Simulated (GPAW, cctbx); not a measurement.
# How far are the atoms of K3Sc from free atoms?

Aim: compute the bonding part of the density of K3Sc, find which reflections carry it, and see how it biases an ordinary refinement.

The start was made by putting kin elements into a known structure type; the compound need not exist, or be stable, in this form. All numbers below are calculated.

## Step 1: Find the equilibrium geometry

The density hangs on the geometry, so cell and atoms are relaxed first, with the symmetry held. The cutoff is set higher than for the density because stress converges slowly with plane waves.

Settings: GPAW 26.7.0, PBE, 570 eV, 4×4×4 k-points, Fermi–Dirac width 0.1 eV, BFGS to 0.03 eV/Å.

```text
cell
1.0
     0.000000000    4.285000000    4.285000000
     4.285000000    0.000000000    4.285000000
     4.285000000    4.285000000    0.000000000
Sc K
1 3
Direct
0.000000000 0.000000000 0.000000000
0.500000000 0.500000000 0.500000000
0.750000000 0.750000000 0.750000000
0.250000000 0.250000000 0.250000000
```

```console
$ OMP_NUM_THREADS=1 mpirun -n 4 gpaw python run.py > gpaw.log
```

```text
BFGS:    0       -5.354148        1.019945
BFGS:    1       -5.398037        0.977957
BFGS:    2       -5.748619        0.579237
BFGS:    3       -5.932738        0.242227
BFGS:    4       -5.979007        0.037474
BFGS:    5       -5.980521        0.003182
cell  6.7681 6.7681 6.7681  60.00 60.00 60.00
volume 219.224 A^3, largest force 0.000 eV/A, largest stress 0.01 GPa
```

The cell moved far, while the k-mesh and basis were chosen for the start, so the final shape may be somewhat biased.

After 5 steps the volume has changed by +39.3 % and the energy by -0.626 eV; the largest stress left is 0.01 GPa. It took 55 s on 4 cores of Intel(R) Xeon(R) Platinum 8488C (Sapphire Rapids) (shared host), peak memory 1.2 GiB.

Relaxed structure: Fm-3m (no. 225), a = 9.5716 Å, b = 9.5716 Å, c = 9.5716 Å, α = 90.00°, β = 90.00°, γ = 90.00°.

| atom | mult. | x | y | z |
| --- | --- | --- | --- | --- |
| Sc1 | 4 | 0 | 0 | 0 |
| K1 | 4 | 1/2 | 0 | 0 |
| K2 | 8 | 1/4 | 1/4 | 3/4 |

## Step 2: The all-electron density

X-rays see the whole electron density, so the PAW density is rebuilt with its core regions. Subtracting spherical free atoms from the same code cancels the cores and leaves the deformation density Δρ, the part due to bonding.

Settings: PBE, 450 eV, 4×4×4 k-points, Fermi–Dirac width 0.1 eV; primitive cell of 4 atoms.

```console
$ OMP_NUM_THREADS=1 mpirun -n 4 gpaw python run.py > gpaw.log
```

```text
|iter:   1|       0s |   -6.339767 | +0.08 |       |
|iter:   2|       0s |   -6.265209 | -1.34 | -1.39 |
|iter:   3|       1s |   -5.784797 | -1.28 | -1.43 |
...
|iter:  11|       6s |   -5.782184c| -6.43 | -4.84c|
|iter:  12|       7s |   -5.782184c| -6.75 | -5.39c|
|iter:  13|       8s |   -5.782180c| -7.52c| -5.77c|
```

```text
grid (70, 70, 70)  electrons 78.000  moved by bonding 0.454 e
deformation density beyond 0.5 A of the nuclei: max 0.044, min -0.014 e/A^3
atom        x       y       z   Voronoi charge  moment
Sc1    0.0000  0.0000  0.0000     -0.063       0.00
K 2    0.5000  0.5000  0.5000      0.061       0.00
K 3    0.7500  0.7500  0.7500      0.001       0.00
K 4    0.2500  0.2500  0.2500      0.001       0.00
mean inner potential of superposed free atoms 7.557 V
total magnetic moment 0.000 muB
```

Deformation density in a plane through the shortest contact of the Sc atom at the origin, in 0.01 e/Å³ (clipped at ±99); x from -1.6 to 5.7 Å, y from 2.4 down to -2.4 Å:

```text
  0   0   0   0   0   0   0   0   0   0   0   0   0   0   0   0
  0   0   0   0   0   1   0   0   0   0   0   0   0   0   0   0
  0   0   0   0   0   0   0   0   0   0   0   0   0   0   0   0
  0   0  -1  -1  -1   0   0   0   0   0   0   0   0   0   0   0
  0  -1  -1   0   0  -1   0   0   0   0  -1  -1   0  -1   0   0
  0  -1   2   .   3  -1  -1   0   0   0  -1   3   .   1  -1   0
  0  -1   2   .   .   0  -1   0   0   0  -1   .   .   4  -1   0
  0  -1   2   .   1  -1  -1   0   0   0  -1   3   .   1   0   0
  0  -1  -1   1  -1  -1   0   0   0   0  -1  -1   0  -1   0   0
  0   0  -1  -1  -1   0   0   0   0   0   0   0   0   0   0   0
  1   0   0   0   0   0   0   0   0   0   0   0   0   0   0   0
  0   0   0   0   0   0   0   0   0   0   0   0   0   0   0   0
  0   0   0   0   0   0   0   0   0   0   0   0   0   0   0   0
```

Atoms in or within 0.15 Å of the plane: Sc (0.0, 0.0), K (4.1, 0.0) Å. Dots mark points within about 0.45 Å of a nucleus; large values next to them are atomic features.

Sc gains most (-0.06 e) and K loses most (+0.02 e), in averages over each element's sites, as electronegativity suggests. Along the shortest contact from the Sc atom at the map's origin, Sc–K at 4.14 Å, Δρ is 0.00 e/Å³ at the midpoint and highest, +0.03, 3.51 Å from Sc (points within 0.5 Å of a nucleus left out): little piles up between the atoms, as is usual in a metallic crystal, which this run finds. At the midpoints of other shortest contacts it is 0.00 (K–K, 4.14 Å) e/Å³. Point values carry grid noise of about 0.01 e/Å³. The run needed 13 iterations, 15 s.

## Step 3: Structure factors

The Fourier components of Δρ, added to those of the free atoms, give the static X-ray structure factors; the Mott–Bethe relation turns them into the Fourier components V of the potential that fast electrons feel.

```text
static structure factors of the conventional cell: F in electrons, V (Mott-Bethe) in volts
   h  k  l      d  |F| table  |F| free   |F| DFT   change   |V| free  |V| DFT  change %
   1  1  1  5.5262     6.753     6.806     7.023    0.216     0.191    0.156    -18.1
   0  2  0  4.7858     6.373     6.418     6.363   -0.055     0.189    0.196      3.4
   0  2  2  3.3841   250.618   250.628   250.119   -0.508     3.674    3.704      0.8
   1  3  1  2.8859     5.547     5.431     5.267   -0.164     0.112    0.119      6.4
   2  2  2  2.7631     5.560     5.432     5.321   -0.110     0.102    0.107      4.3
   0  4  0  2.3929   220.986   220.934   221.263    0.329     2.726    2.716     -0.4
   1  3  3  2.1959     5.770     5.635     5.691    0.056     0.060    0.058     -2.4
   0  4  2  2.1403     5.796     5.665     5.734    0.069     0.056    0.054     -3.0
   2  4  2  1.9538   199.546   199.606   199.886    0.280     2.243    2.237     -0.2
   3  3  3  1.8421     5.866     5.778     5.869    0.091     0.039    0.038     -4.1
   1  5  1  1.8421     5.866     5.778     5.861    0.082     0.039    0.038     -3.7
   0  4  4  1.6920   183.187   183.332   183.467    0.135     1.925    1.923     -0.1
   1  5  3  1.6179     5.731     5.679     5.738    0.059     0.032    0.031     -2.5
   2  4  4  1.5953     5.701     5.652     5.684    0.032     0.031    0.031     -1.4
```

The largest X-ray change is -0.51 e on 022, 0.2 % of |F|. For electrons V goes as (Z − F)/g², so a change of F counts against Z − F, which is small at low angle and wherever the atoms' terms cancel: |V| of 111 moves by -18.1 % (0.19 to 0.16 V) against +3.2 % in |F|. The tabulated Hartree–Fock atoms differ from the free DFT atoms by up to 0.14 e, so the choice of reference atom matters too.

## Step 4: Which functional?

The same geometry is run with other functionals, to see whether the bonding signal is larger than the spread between approximations. Free atoms are LDA for LDA and PBE otherwise. Any other changed setting is in the row's label.

| run | ΔF 022 (e) | ΔF 040 (e) | ΔF 242 (e) | q(Sc) (e) | moved (e) | time |
| --- | --- | --- | --- | --- | --- | --- |
| PBE | -0.508 | +0.329 | +0.280 | -0.063 | 0.454 | 15 s |
| LDA | -0.447 | +0.253 | +0.242 | -0.061 | 0.415 | 12 s |
| revPBE | -0.502 | +0.447 | +0.351 | -0.074 | 0.521 | 14 s |

At the base's settings ΔF(022) spans -0.508 to -0.447 e, a spread of 12 % of the PBE value; over the three listed reflections the spread is at most 59 %, so the sign holds and the size hangs on the functional. Times are from shared hosts.

## Step 5: What a spherical-atom refinement makes of it

Routine crystallography fits spherical atoms. To see the bias, intensities are simulated from tabulated atoms plus the DFT change ΔF, so that bonding alone can misfit (10080 reflections of the full sphere, merged to the counts below, to 0.45 Å, 0.5 % proportional noise plus counting noise, assumed isotropic U as listed, Δρ smeared by the mean U) and refined with cctbx over different ranges.

```
                    range  data      R1  GooF  U Sc1 (true 0.0079)  U K1 (true 0.0081)  U K2 (true 0.0081)  largest shift (Å)  Δρ max, min (e/Å³)
                 all data   304  0.0042  1.03               0.0079              0.0081              0.0081             0.0000         0.06, -0.05
 low resolution, d > 0.84    59  0.0028  1.10               0.0080              0.0083              0.0083             0.0000         0.02, -0.02
     high order, d < 0.75   225  0.0053  0.95               0.0079              0.0081              0.0081             0.0000         0.04, -0.04
occupancies free, d > 0.7    96  0.0032  1.14               0.0079              0.0082              0.0082             0.0000         0.04, -0.03
```

With all data GooF is 1.03, so at this noise the bonding hardly shows; the top residual peak lies 0.71 Å from K and 3.44 Å from K. No U is off by more than 3 s.u. at low resolution. Symmetry fixes every coordinate, so the shifts are zero by construction. With Sc1 held at 1 and the scale free, the other occupancies refine to K1 1.001(0.001) and K2 1.000(0.001), within three s.u. of full.

## Step 6: Answer

Bonding moves 0.45 e in the primitive cell of K3Sc and changes the structure factors of the conventional cell in the table above by at most 0.51 e (022, 0.2 %), and among reflections above 2 % of the strongest by up to 3.2 % (111). The shortest bond, Sc–K, has Δρ = 0.00 e/Å³ at its midpoint, with no localised bond charge. At the base's settings ΔF(022) spans -0.508 to -0.447 e, a spread of 12 % of the PBE value; over the three listed reflections the spread is at most 59 %, so the sign holds and the size hangs on the functional. With all data GooF is 1.03, so at this noise the bonding hardly shows. Limits: static density, frozen cores, no spin–orbit coupling.

[Outputs are excerpts: Python notices, other lines and further rows are left out; steps that failed or that the build refused (PBEsol, TPSS) are not shown.]

[Logs are printed without paths, hosts, clocks, repeated set-up lines and the standing remarks that a program may print on its own settings, such as how far it seeks lower states.]
